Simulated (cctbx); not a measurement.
**What resolution and counting buy: NaCeIr2S6**

Space group Fm-3m (no. 225), a = 9.7420 Å, b = 9.7420 Å, c = 9.7420 Å, α = 90.00°, β = 90.00°, γ = 90.00°.

```
atom  mult.    x    y    z  Ueq (Å²)
 Ir1      8  1/4  1/4  3/4    0.0027
 Ce1      4    0    0    0    0.0032
  S1     24  3/4    0  3/4    0.0051
 Na1      4  1/2    0    0    0.0053
```

This is a model crystal, built by substitution and not relaxed, with assumed displacement parameters.

Five simulated data sets (cctbx; Mo Kα, λ = 0.71073 Å; 3 % proportional error) differ in resolution or exposure (noise floor 4 counts in the first three, 8 in the last two). Each is refined with the right model, isotropic at 1.1 Å and anisotropic otherwise. How do the figures of merit and the uncertainties move?

```
d min (Å)  top counts  ⟨I/σ⟩ (unmerged, absences included)  unique  param. (scale apart)   Rint      R1  GooF  largest s.u. xyz (fractional)  s.u. U of Na1 (Å²)  largest error (Å)
      1.1       40000                                  5.8      34                     4  0.025  0.0066  1.04                        0.00000              0.0012             0.0000
     0.84       40000                                  5.8      64                     6  0.024  0.0032  0.80                        0.00000              0.0004             0.0000
      0.6       40000                                  5.3     149                     6  0.027  0.0045  0.97                        0.00000              0.0002             0.0000
     0.75         300                                  0.6      84                     6  0.261  0.0371  0.92                        0.00000              0.0091             0.0000
     0.75        3000                                  2.3      84                     6  0.055  0.0108  0.91                        0.00000              0.0012             0.0000
```

The number of reflections grows roughly as 1/d³: 34, 64 and 149 here. R1 follows the noise rather than the truth: at 300 counts it is 0.0371, at 3000 counts 0.0108, while GooF is 0.92 and 0.91: the weights 1/σ² carry the noise. The s.u. of U (U11 where anisotropic) for Na1 goes 0.0012, 0.0004, 0.0002 Å² with resolution and 0.0091, 0.0012 Å² with exposure.

Hardware for the 0.6 Å refinement: 0.39 s on 1 thread of Arm Neoverse V2 (shared host), peak memory 0.09 GiB.

[Logs are printed without paths, hosts, clocks, repeated set-up lines and the standing remarks that a program may print on its own settings, such as how far it seeks lower states.]
